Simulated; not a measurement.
## What other settings do to the phonons of NaSnI3 (model cell, started as cubic perovskite with Sn in the octahedra)

Wanted: the effect of changed and faulty phonon settings on NaSnI3 (model cell, started as cubic perovskite with Sn in the octahedra).

Program: an electronic-structure code. Level of theory: DFT LDA, scalar-relativistic, plane waves, PAW. Results are calculated unless marked as measured.

The structure was built from a prototype and need not be the compound's stable phase.

## Step 1: Set-up

It takes space group Pm-3m (No. 221, cubic). Conventional cell: a = 6.010 Å, b = 6.010 Å, c = 6.010 Å, α = 90.00°, β = 90.00°, γ = 90.00°. Nearest to Na lie 12 I at 4.25 Å. Sn has 6 I at 3.01 Å nearest. Nearest to I lie 2 Sn at 3.01 Å. Farther neighbours and most contacts between anions are not listed.

As a file:

```cif
data_structure
_symmetry_space_group_name_H-M 'P 1'
_symmetry_Int_Tables_number 1
_cell_length_a 6.0100
_cell_length_b 6.0100
_cell_length_c 6.0100
_cell_angle_alpha 90.000
_cell_angle_beta 90.000
_cell_angle_gamma 90.000
_cell_volume 217.08
loop_
_atom_site_label
_atom_site_type_symbol
_atom_site_fract_x
_atom_site_fract_y
_atom_site_fract_z
_atom_site_occupancy
Na1 Na 0.00000 0.00000 0.00000 1
Sn2 Sn 0.50000 0.50000 0.50000 1
I3 I 0.50000 0.50000 0.00000 1
I4 I 0.50000 0.00000 0.50000 1
I5 I 0.00000 0.50000 0.50000 1
```

## Step 2: Zone-centre response

The cell comes from relaxations at this level that are not shown. The zone centre is the only wavevector solved here; it holds the modes that light can see, as far as symmetry allows. No field response is asked, since the mesh shows no gap.

The input, input.yaml:

```yaml
crystal:
  lattice:
    - [6.0100029661, 0.0, 0.0]
    - [0.0, 6.0100029661, 0.0]
    - [0.0, 0.0, 6.0100029661]
  atoms:
    - { symbol: Na, position: [0.0, 0.0, 0.0] }
    - { symbol: Sn, position: [0.5, 0.5, 0.5] }
    - { symbol: I, position: [0.5, 0.5, 0.0] }
    - { symbol: I, position: [0.5, 0.0, 0.5] }
    - { symbol: I, position: [0.0, 0.5, 0.5] }
kpoints:
  mp_grid: { grid: [6, 6, 6] }
hamiltonian:
  xc: lda
scf:
  occupations: { method: methfessel_paxton, width: 0.15 }
output:
  eigenvalues: true
phonons:
  method: dfpt
```

Started as:

```console
> dft run input.yaml --threads 8 --pin off --max-ram 14336MiB --backend cpu --events-out ev --progress --plain --runs-dir out
```

Numbers of over 12 decimals in the logs are rounded to 6 here.

Log:

```text
zone centre: on kpoints.mp_grid the ground state, and the responses unless they are solved on pairs of k-points, stand on 64 of the mesh's 216 k-points, reduced under 8 symmetry operations, with k and −k counted as one. Each operation leaves every solved displacement unchanged or reverses it
Engine: dft, aarch64-unknown-linux-gnu
Pseudopotentials: kind: paw
Pseudopotential: Na, paw, valence charge 9, recommended cutoff 420 eV (normal), Na.paw
Pseudopotential: Sn, paw, valence charge 14, recommended cutoff 420 eV (normal), Sn.paw
Pseudopotential: I, paw, valence charge 17, recommended cutoff 420 eV (normal), I.paw
Functional definition: SPW92
  exchange = slater_x
  correlation = pw_c
Crystal: 5 atoms, lattice volume = 217.082 Å³
Basis set: ecut = 420 eV, 4169 PW (Γ), exchange–correlation on 90×90×90 points (8 copies of the dense FFT grid, shifted against one another)
Bands: 45, of which v1, the nominal top of the filled ones, is band 37 counted from 1 (36 counted from 0)
Symmetry: 48 space group operations
k-points: 64 of 216 (irreducible under 8 space group operations)
Non-local potential: Na, projectors of the file, l = 0: 3, l = 1: 2, l = 2: 1
Non-local potential: Sn, projectors of the file, l = 0: 2, l = 1: 2, l = 2: 2, l = 3: 2
Non-local potential: I, projectors of the file, l = 0: 2, l = 1: 2, l = 2: 2, l = 3: 2
PAW form: soft (Blöchl's): semilocal exchange-correlation on the pseudo side does not see the compensation charge
PAW frozen core: Na, regenerated for the run's functional, and the local potential with it (the file was generated under x = pbe(κ = 0.804, μ = 0.219515), c = pbe(β = 0.066725))
PAW frozen core: Sn, regenerated for the run's functional, and the local potential with it (the file was generated under x = pbe(κ = 0.804, μ = 0.219515), c = pbe(β = 0.066725))
PAW frozen core: I, regenerated for the run's functional, and the local potential with it (the file was generated under x = pbe(κ = 0.804, μ = 0.219515), c = pbe(β = 0.066725))
PAW one-centre angular grid: Na, 110 points (default); XC on 64 Gauss nodes
PAW one-centre angular grid: Sn, 590 points (default); XC on 64 Gauss nodes
PAW one-centre angular grid: I, 590 points (default); XC on 64 Gauss nodes
Initial density: superposition of atomic densities (neutral atoms: chi_scale 0, normalization atom), corrected by the library's trained network
Initial wavefunctions: pseudopotential atomic-orbital guess
Functional: x = slater, c = lda
SCF iter   1: F=—  HF=-29416.560941 eV  |F-HF|=—  |Δ(HF+E_count)|=         —  Δρ=4.53e-3  dr2=1.74e-2  ethr=1.77e-3  ⟨swp⟩=8.5  Hψ=12420  notcnv=0
preconditioner: auto → Resta (q_TF=auto, 2.280 Å⁻¹)  ε∞=3.0  [insulator: Δε(μ)=0.151 eV  Ē_g=9.047 eV  σ=0.150 eV  W_gap=0.53  n_scr=32 (ndim 8)  ℏωp=12.9 eV  f_vac=0.257  D(μ)=0.20/eV (n_scr^D=0)  ε∞_Penn≈3.0]
SCF iter   2: F=—  HF=-29416.554505 eV  |F-HF|=—  |Δ(HF+E_count)|=   6.44e-3  S|Δr|=    0.00e0  Δρ=1.95e-3  dr2=3.76e-3  ethr=2.35e-5  ⟨swp⟩=2.1  Hψ=5547  notcnv=0
SCF iter   3: F=—  HF=-29416.554227 eV  |F-HF|=—  |Δ(HF+E_count)|=   2.78e-4  S|Δr|=    0.00e0  Δρ=4.36e-4  dr2=3.54e-4  ethr=5.09e-6  ⟨swp⟩=2.1  Hψ=3392  notcnv=0
SCF iter   4: F=—  HF=-29416.554302 eV  |F-HF|=—  |Δ(HF+E_count)|=   7.49e-5  S|Δr|=    0.00e0  Δρ=9.61e-5  dr2=3.77e-5  ethr=4.79e-7  ⟨swp⟩=2.4  Hψ=4220  notcnv=0
SCF iter   5: F=—  HF=-29416.554305 eV  |F-HF|=—  |Δ(HF+E_count)|=   3.31e-6  S|Δr|=    0.00e0  Δρ=2.98e-5  dr2=4.68e-6  ethr=5.09e-8  ⟨swp⟩=2.0  Hψ=5143  notcnv=0
SCF iter   6: F=—  HF=-29416.554278 eV  |F-HF|=—  |Δ(HF+E_count)|=   2.76e-5  S|Δr|=    0.00e0  Δρ=6.57e-6  dr2=2.16e-7  ethr=6.33e-9  ⟨swp⟩=2.0  Hψ=4093  notcnv=0
SCF iter   7: F=—  HF=-29416.554278 eV  |F-HF|=—  |Δ(HF+E_count)|=   4.25e-8  S|Δr|=    0.00e0  Δρ=1.98e-6  dr2=1.71e-8  ethr=2.91e-10  ⟨swp⟩=2.0  Hψ=3996  notcnv=0
SCF iter   8: F=—  HF=-29416.554278 eV  |F-HF|=—  |Δ(HF+E_count)|=   2.36e-9  S|Δr|=    0.00e0  Δρ=4.34e-7  dr2=5.99e-10  ethr=2.31e-11  ⟨swp⟩=2.0  Hψ=5065  notcnv=0
SCF iter   9: F=—  HF=-29416.554278 eV  |F-HF|=—  |Δ(HF+E_count)|=  9.46e-11  S|Δr|=    0.00e0  Δρ=9.52e-8  dr2=2.94e-11  ethr=1.00e-12  ⟨swp⟩=2.0  Hψ=5071  notcnv=0
SCF iter  10: F=-29416.554278 eV  HF=-29416.554278 eV  |F-HF|=3.64e-12  |Δ(HF+E_count)|=  2.18e-11  S|Δr|=    0.00e0  Δρ=2.19e-8  dr2=1.98e-12  ethr=1.00e-12  ⟨swp⟩=13.4  Hψ=14991  notcnv=0
SCF 1 converged in 10 iterations: F = -29416.554278 eV  dr2 = 1.98e-12
  greatest PAW one-centre occupation: 1.000 electrons in one spin orbital (limit 2), on the I atom at site 2 (counted from 0), in its partial waves of l = 2
DFPT response loops at Γ: preconditioner auto → none (partly filled bands, converged f_vac=0.244); β = 0.50; Broyden in place of MSR1
SCF converged after 10 iterations
Stability not checked: this state was not tested for a lower state beside it, because cold or Methfessel-Paxton smearing, or corrected tetrahedra, fill the levels in a way that the test cannot read (fill_not_monotonic; see scf.lower_state_search)
Free energy (F): -29416.554278 eV
Harris-Foulkes:  -29416.554278 eV  (|F-HF|=3.64e-12)
Internal energy: -29416.555163 eV  (E = F + TS)
E sigma→0 (E₀):  -29416.554499 eV
Entropy (-TS):   0.000885 eV (0.177 meV/atom)
Fermi energy:    5.111316 eV
Step filling:    the computed levels leave a gap of 0.0000 eV = 0.0 smearing widths at the electron count; against every level under it full and every level over it empty, smearing changes F+E_penalty+E_count by -0.048 meV and its σ→0 estimate by -0.269 meV
--- Per-component energies (eV) ---
  E_band       = -1633.317136
  E_kinetic    = 877.258864
  E_local      = -9774.898998  (includes V_loc(G=0)·N_el)
  E_nonlocal   = -169.560686
  E_hartree    = 4808.348112
  E_xc         = -799.918483
  E_vxc        = -534.903586  (∫ρ·V_xc dr)
  E_paw        = -18215.336969  (= ΣΔE_a)
  E_vpaw       = -1647.909242  (= ΣTr[D̂ρ^β])
  E_aug_tail   = 0.000250  (compensation charges beyond the density's cutoff)
  E_ewald      = -6145.356686
  E_core_change = 2.909433  (= ΣΔE_core)
  E_smearing   = 0.000885  (= −TS)
  E_closure    = -0.000000  (closes the sum)
  Σ components = -29416.554278   (vs F -29416.554278, Δ=0.00e0)
--- Band table (eV; the first three rows and the last of 64) ---
  k-point 0: bands = [... 33 lower, 2.3562, 2.4489, 2.4489, 2.4489, 5.3347, 8.6135, 8.6135, 8.6135, ... 4 higher]
  k-point 1: bands = [... 33 lower, 2.3089, 2.4193, 2.4237, 2.4237, 5.6124, 8.4674, 8.6879, 8.7490, ... 4 higher]
  k-point 2: bands = [... 33 lower, 2.2191, 2.4240, 2.4240, 2.7189, 6.1966, 7.0545, 8.0892, 8.8731, ... 4 higher]
  k-point 63: bands = [... 33 lower, 3.0793, 3.0793, 3.0793, 5.1103, 5.1103, 5.1103, 5.2561, 5.7294, ... 4 higher]
--- Phonons (Γ-DFPT): 4 representative perturbations + reference, on 64 of 216 k-points (Σ response iterations 13) ---
  k mesh reduced under 8 symmetry operations, with k and −k counted as one. Each operation leaves every solved displacement unchanged or reverses it
  ASR residual: 2.926e-5 → 0.000e0 eV/Å²; symmetrization residual: 6.730e-6 eV/Å²
  ASR residual per site (eV/Å²): 4.96e-6 2.93e-5 7.76e-6 7.76e-6 7.76e-6
  Γ frequencies (cm⁻¹): -81.94 -81.94 -81.94 -20.16 -20.16 -20.16 0.00 0.00 0.00 31.22 31.22 31.22 92.57 92.57 92.57
  non-analytic LO–TO correction: not included (Born effective charges unavailable; polar crystals: no LO–TO splitting at Γ)
```

Elapsed: 2 min, on 8 threads of Arm Neoverse V1, shared host; peak memory 2.4 GiB.

This step gave:

| Property | Result |
| --- | --- |
| volume per atom | 43.42 Å³ |
| gap on the k-mesh | 0 eV |
| sum-rule residual before enforcement | 2.93e-5 eV/Å² |
| point group | m-3m |
| highest optical mode at the zone centre (no LO-TO term) | 92.57 cm⁻¹ |
| lowest optical zone-centre mode | -81.94 cm⁻¹ |

Patterns of degenerate modes are one choice out of their space. The modes at Γ (shares of kinetic energy by element, %) (negative means imaginary):

| mode | frequency (cm⁻¹) | symmetry | Na % | Sn % | I % |
| --- | --- | --- | --- | --- | --- |
| 1 | -81.9 | T1u | 91 | 0 | 9 |
| 2 | -81.9 | T1u | 91 | 0 | 9 |
| 3 | -81.9 | T1u | 91 | 0 | 9 |
| 4 | -20.2 | T2u | 0 | 0 | 100 |
| 5 | -20.2 | T2u | 0 | 0 | 100 |
| 6 | -20.2 | T2u | 0 | 0 | 100 |
| 7 | 0.0 | acoustic | 4 | 23 | 73 |
| 8 | 0.0 | acoustic | 4 | 23 | 73 |
| 9 | 0.0 | acoustic | 4 | 23 | 73 |
| 10 | 31.2 | T1u | 5 | 38 | 57 |
| 11 | 31.2 | T1u | 5 | 38 | 57 |
| 12 | 31.2 | T1u | 5 | 38 | 57 |
| 13 | 92.6 | T1u | 0 | 39 | 61 |
| 14 | 92.6 | T1u | 0 | 39 | 61 |
| 15 | 92.6 | T1u | 0 | 39 | 61 |

Displacements in mode 2 (-81.9 cm⁻¹), the largest set to 1:
```
Na1  0.00  0.16  1.00
Sn2  0.00  0.00  0.01
I3   0.00 -0.02  0.00
I4   0.00  0.00 -0.09
I5   0.00 -0.02 -0.09
```

Displacements in mode 11 (31.2 cm⁻¹), the largest set to 1:
```
Na1 -0.79 -0.17  0.12
Sn2  1.00  0.21 -0.15
I3  -0.71 -0.15 -0.09
I4  -0.71  0.13  0.10
I5   0.63 -0.15  0.10
```

Before it was imposed, the acoustic sum rule was missed by 2.9e-5 eV/Å². Small misses are needed for a sound result but don't prove that mesh and cutoff are converged. The lowest optical mode is imaginary, 81.9i cm⁻¹, so the energy falls along it.

## Step 3: Test: field response on

The change under test: field response on. The response to a static field needs a gap. Against the base run the input also has a cap on SCF iterations.

Edit input.yaml of step 2 so:

```diff
@@ -17,2 +17,3 @@
   occupations: { method: methfessel_paxton, width: 0.15 }
+  max_iter: 80
 output:
@@ -21 +22,3 @@
   method: dfpt
+  dielectric: true
+  rigid_motions: translations
```

Log:

```text
[... 8 set-up lines as in the run before ...]
Crystal: 5 atoms, lattice volume = 217.082 Å³
Basis set: ecut = 420 eV, 4169 PW (Γ), exchange–correlation on 90×90×90 points (8 copies of the dense FFT grid, shifted against one another)
Bands: 45, of which v1, the nominal top of the filled ones, is band 37 counted from 1 (36 counted from 0)
[... 1 set-up line as in the run before ...]
k-points: 80 of 216 (irreducible under 2 space group operations, time reversal used)
[... 13 set-up lines as in the run before ...]
SCF iter   1: F=—  HF=-29416.560988 eV  |F-HF|=—  |Δ(HF+E_count)|=         —  Δρ=4.52e-3  dr2=1.73e-2  ethr=1.77e-3  ⟨swp⟩=8.5  Hψ=15588  notcnv=0
preconditioner: auto → Resta (q_TF=auto, 2.280 Å⁻¹)  ε∞=3.0  [insulator: Δε(μ)=0.151 eV  Ē_g=9.047 eV  σ=0.150 eV  W_gap=0.53  n_scr=32 (ndim 8)  ℏωp=12.9 eV  f_vac=0.257  D(μ)=0.20/eV (n_scr^D=0)  ε∞_Penn≈3.0]
SCF iter   2: F=—  HF=-29416.554508 eV  |F-HF|=—  |Δ(HF+E_count)|=   6.48e-3  S|Δr|=    0.00e0  Δρ=1.96e-3  dr2=3.77e-3  ethr=2.34e-5  ⟨swp⟩=2.1  Hψ=6980  notcnv=0
SCF iter   3: F=—  HF=-29416.554235 eV  |F-HF|=—  |Δ(HF+E_count)|=   2.73e-4  S|Δr|=    0.00e0  Δρ=4.31e-4  dr2=3.52e-4  ethr=5.09e-6  ⟨swp⟩=2.4  Hψ=4785  notcnv=0
SCF iter   4: F=—  HF=-29416.554302 eV  |F-HF|=—  |Δ(HF+E_count)|=   6.70e-5  S|Δr|=    0.00e0  Δρ=9.03e-5  dr2=3.69e-5  ethr=4.75e-7  ⟨swp⟩=2.5  Hψ=5453  notcnv=0
SCF iter   5: F=—  HF=-29416.554306 eV  |F-HF|=—  |Δ(HF+E_count)|=   3.55e-6  S|Δr|=    0.00e0  Δρ=2.94e-5  dr2=4.36e-6  ethr=4.98e-8  ⟨swp⟩=2.0  Hψ=6166  notcnv=0
SCF iter   6: F=—  HF=-29416.554278 eV  |F-HF|=—  |Δ(HF+E_count)|=   2.81e-5  S|Δr|=    0.00e0  Δρ=6.44e-6  dr2=2.17e-7  ethr=5.90e-9  ⟨swp⟩=2.0  Hψ=4953  notcnv=0
SCF iter   7: F=—  HF=-29416.554278 eV  |F-HF|=—  |Δ(HF+E_count)|=   4.12e-8  S|Δr|=    0.00e0  Δρ=2.17e-6  dr2=1.77e-8  ethr=2.94e-10  ⟨swp⟩=2.4  Hψ=5778  notcnv=0
SCF iter   8: F=—  HF=-29416.554278 eV  |F-HF|=—  |Δ(HF+E_count)|=   1.99e-9  S|Δr|=    0.00e0  Δρ=9.60e-7  dr2=2.21e-9  ethr=2.40e-11  ⟨swp⟩=2.0  Hψ=6371  notcnv=0
SCF iter   9: F=—  HF=-29416.554278 eV  |F-HF|=—  |Δ(HF+E_count)|=   1.32e-9  S|Δr|=    0.00e0  Δρ=1.97e-7  dr2=1.26e-10  ethr=2.99e-12  ⟨swp⟩=2.0  Hψ=6372  notcnv=0
SCF iter  10: F=-29416.554278 eV  HF=-29416.554278 eV  |F-HF|=7.28e-12  |Δ(HF+E_count)|=  7.28e-11  S|Δr|=    0.00e0  Δρ=5.82e-8  dr2=8.43e-12  ethr=1.00e-12  ⟨swp⟩=13.9  Hψ=19957  notcnv=0
SCF 1 converged in 10 iterations: F = -29416.554278 eV  dr2 = 8.43e-12
[...]
Step failed. What follows is not a result of the run: it is the report of the last solve that finished, which converged after 10 SCF iterations.
Free energy (F): -29416.554278 eV
Harris-Foulkes:  -29416.554278 eV  (|F-HF|=7.28e-12)
Internal energy: -29416.555163 eV  (E = F + TS)
E sigma→0 (E₀):  -29416.554499 eV
Entropy (-TS):   0.000885 eV (0.177 meV/atom)
Fermi energy:    5.111316 eV
Step filling:    the computed levels leave a gap of 0.0000 eV = 0.0 smearing widths at the electron count; against every level under it full and every level over it empty, smearing changes F+E_penalty+E_count by -0.048 meV and its σ→0 estimate by -0.269 meV
--- Per-component energies (eV) ---
  E_band       = -1633.317117
  E_kinetic    = 877.258866
  E_local      = -9774.898956  (includes V_loc(G=0)·N_el)
  E_nonlocal   = -169.560695
  E_hartree    = 4808.348078
  E_xc         = -799.918485
  E_vxc        = -534.903588  (∫ρ·V_xc dr)
  E_paw        = -18215.336969  (= ΣΔE_a)
  E_vpaw       = -1647.909243  (= ΣTr[D̂ρ^β])
  E_aug_tail   = 0.000250  (compensation charges beyond the density's cutoff)
  E_ewald      = -6145.356686
  E_core_change = 2.909433  (= ΣΔE_core)
  E_smearing   = 0.000885  (= −TS)
  E_closure    = 0.000000  (closes the sum)
  Σ components = -29416.554278   (vs F -29416.554278, Δ=0.00e0)
--- Band table (eV; the first three rows and the last of 80) ---
  k-point 0: bands = [... 33 lower, 2.3562, 2.4489, 2.4489, 2.4489, 5.3347, 8.6135, 8.6135, 8.6135, ... 4 higher]
  k-point 1: bands = [... 33 lower, 2.3089, 2.4193, 2.4237, 2.4237, 5.6124, 8.4674, 8.6879, 8.7490, ... 4 higher]
  k-point 2: bands = [... 33 lower, 2.2191, 2.4240, 2.4240, 2.7189, 6.1966, 7.0545, 8.0892, 8.8731, ... 4 higher]
  k-point 79: bands = [... 33 lower, 3.0793, 3.0793, 3.0793, 5.1103, 5.1103, 5.1103, 5.2561, 5.7294, ... 4 higher]
End of that report.
Error: Γ-DFPT ε∞ and Z* are undefined for a ground state with partly filled bands, as here, since free carriers in a crystal screen a static homogeneous field. In a gapped crystal the cause is smearing tails, as with the default Fermi–Dirac width of 0.1 eV at gaps under some 2 eV. If the crystal has a gap, set `scf.occupations.method: fixed`, or, in a phonon run without `phonons.dynamical_quadrupoles`, leave `phonons [...]
```

It took 11 s on 8 threads; peak memory 1.1 GiB.

The run ended with an error after its SCF cycle had converged; no result of it is taken.

The fault put into the input: a field response asked of a metal.

## Step 4: Test: coarser exchange-correlation grid

The change under test: coarser exchange-correlation grid. A coarse grid for exchange and correlation breaks translation symmetry slightly, which shows in the acoustic modes. Against the base run the input also has a 1×1×1 q mesh.

input.yaml, the sections that differ from step 3:

```yaml
scf:
  occupations: { method: methfessel_paxton, width: 0.15 }
phonons:
  method: dfpt
  qmesh: [1, 1, 1]
  temperatures: { t_max: 1000, t_step: 50 }
  qpath:
    path:
      - [[0.0, 0.0, 0.0], [0.0, 0.5, 0.0], [0.5, 0.5, 0.0], [0.0, 0.0, 0.0], [0.5, 0.5, 0.5], [0.0, 0.5, 0.0]]
      - [[0.5, 0.5, 0.5], [0.5, 0.5, 0.0]]
    npoints: 10
basis:
  xc_grid: 1
# crystal, kpoints, hamiltonian, output: as in step 3
```

Log:

```text
[... 8 set-up lines as in the run before ...]
Crystal: 5 atoms, lattice volume = 217.082 Å³
Basis set: ecut = 420 eV, 4169 PW (Γ)
Bands: 45, of which v1, the nominal top of the filled ones, is band 37 counted from 1 (36 counted from 0)
[... 1 set-up line as in the run before ...]
k-points: 80 of 216 (irreducible under 2 space group operations, time reversal used)
[... 13 set-up lines as in the run before ...]
SCF iter   1: F=—  HF=-29416.560989 eV  |F-HF|=—  |Δ(HF+E_count)|=         —  Δρ=4.52e-3  dr2=1.73e-2  ethr=1.77e-3  ⟨swp⟩=8.5  Hψ=15588  notcnv=0
preconditioner: auto → Resta (q_TF=auto, 2.280 Å⁻¹)  ε∞=3.0  [insulator: Δε(μ)=0.151 eV  Ē_g=9.047 eV  σ=0.150 eV  W_gap=0.53  n_scr=32 (ndim 8)  ℏωp=12.9 eV  f_vac=0.257  D(μ)=0.20/eV (n_scr^D=0)  ε∞_Penn≈3.0]
SCF iter   2: F=—  HF=-29416.554507 eV  |F-HF|=—  |Δ(HF+E_count)|=   6.48e-3  S|Δr|=    0.00e0  Δρ=1.96e-3  dr2=3.77e-3  ethr=2.34e-5  ⟨swp⟩=2.1  Hψ=6980  notcnv=0
SCF iter   3: F=—  HF=-29416.554233 eV  |F-HF|=—  |Δ(HF+E_count)|=   2.74e-4  S|Δr|=    0.00e0  Δρ=4.31e-4  dr2=3.52e-4  ethr=5.09e-6  ⟨swp⟩=2.4  Hψ=4785  notcnv=0
SCF iter   4: F=—  HF=-29416.554303 eV  |F-HF|=—  |Δ(HF+E_count)|=   7.03e-5  S|Δr|=    0.00e0  Δρ=9.03e-5  dr2=3.69e-5  ethr=4.75e-7  ⟨swp⟩=2.4  Hψ=5452  notcnv=0
SCF iter   5: F=—  HF=-29416.554306 eV  |F-HF|=—  |Δ(HF+E_count)|=   2.51e-6  S|Δr|=    0.00e0  Δρ=2.94e-5  dr2=4.36e-6  ethr=4.98e-8  ⟨swp⟩=2.0  Hψ=6166  notcnv=0
SCF iter   6: F=—  HF=-29416.554278 eV  |F-HF|=—  |Δ(HF+E_count)|=   2.80e-5  S|Δr|=    0.00e0  Δρ=6.44e-6  dr2=2.17e-7  ethr=5.90e-9  ⟨swp⟩=2.0  Hψ=4905  notcnv=0
SCF iter   7: F=—  HF=-29416.554278 eV  |F-HF|=—  |Δ(HF+E_count)|=   4.11e-8  S|Δr|=    0.00e0  Δρ=2.19e-6  dr2=1.78e-8  ethr=2.94e-10  ⟨swp⟩=2.4  Hψ=5746  notcnv=0
SCF iter   8: F=—  HF=-29416.554278 eV  |F-HF|=—  |Δ(HF+E_count)|=   1.94e-9  S|Δr|=    0.00e0  Δρ=9.72e-7  dr2=2.26e-9  ethr=2.41e-11  ⟨swp⟩=2.0  Hψ=6371  notcnv=0
SCF iter   9: F=—  HF=-29416.554278 eV  |F-HF|=—  |Δ(HF+E_count)|=   1.33e-9  S|Δr|=    0.00e0  Δρ=1.99e-7  dr2=1.28e-10  ethr=3.05e-12  ⟨swp⟩=2.0  Hψ=6372  notcnv=0
SCF iter  10: F=-29416.554278 eV  HF=-29416.554278 eV  |F-HF|=3.64e-12  |Δ(HF+E_count)|=  7.64e-11  S|Δr|=    0.00e0  Δρ=5.83e-8  dr2=8.48e-12  ethr=1.00e-12  ⟨swp⟩=12.8  Hψ=20518  notcnv=0
SCF 1 converged in 10 iterations: F = -29416.554278 eV  dr2 = 8.48e-12
[...]
DFPT response loops at Γ: preconditioner auto → none (partly filled bands, converged f_vac=0.244); β = 0.50; Broyden in place of MSR1
```

The job ended after 60 s (8 threads; peak memory 2.7 GiB).

The run was cut off at the time limit after its SCF cycle had converged; no result of it is taken.

The program's message: “Warning: RAYON”

## Step 5: Results

```json
{
 "highest optical mode at the zone centre (no LO-TO term), base": "92.6 cm⁻¹",
 "lowest optical zone-centre mode, base": "-81.9 cm⁻¹"
}
```

What this shows: With field response on the run ended with an error: a field response asked of a metal. With coarser exchange-correlation grid the run was stopped at its time limit after 60 s, which says nothing on the setting. The base run itself has imaginary modes: it ran to its end, but the structure is not a minimum. With no gap, or one that is small against the smearing, the frequencies hang on the k mesh and the smearing, most of all near Kohn anomalies. A semilocal functional can close a gap that the real compound would have, so the metallic treatment may be an artefact of the level. Spin-orbit coupling is left out, which can matter for the heavy elements here. The starting cell was built on a prototype and not taken from a measurement, so the phase need not exist. These are harmonic frequencies at zero temperature: anharmonic shifts, linewidths and thermal expansion are left out.

[Logs are printed without paths, hosts, clocks, repeated set-up lines and the standing remarks that a program may print on its own settings, such as how far it seeks lower states.]

[Hosts, paths, dates, database ids (printed as entryN), source tags and the programs' standing remarks are cut or masked in the printed files.]
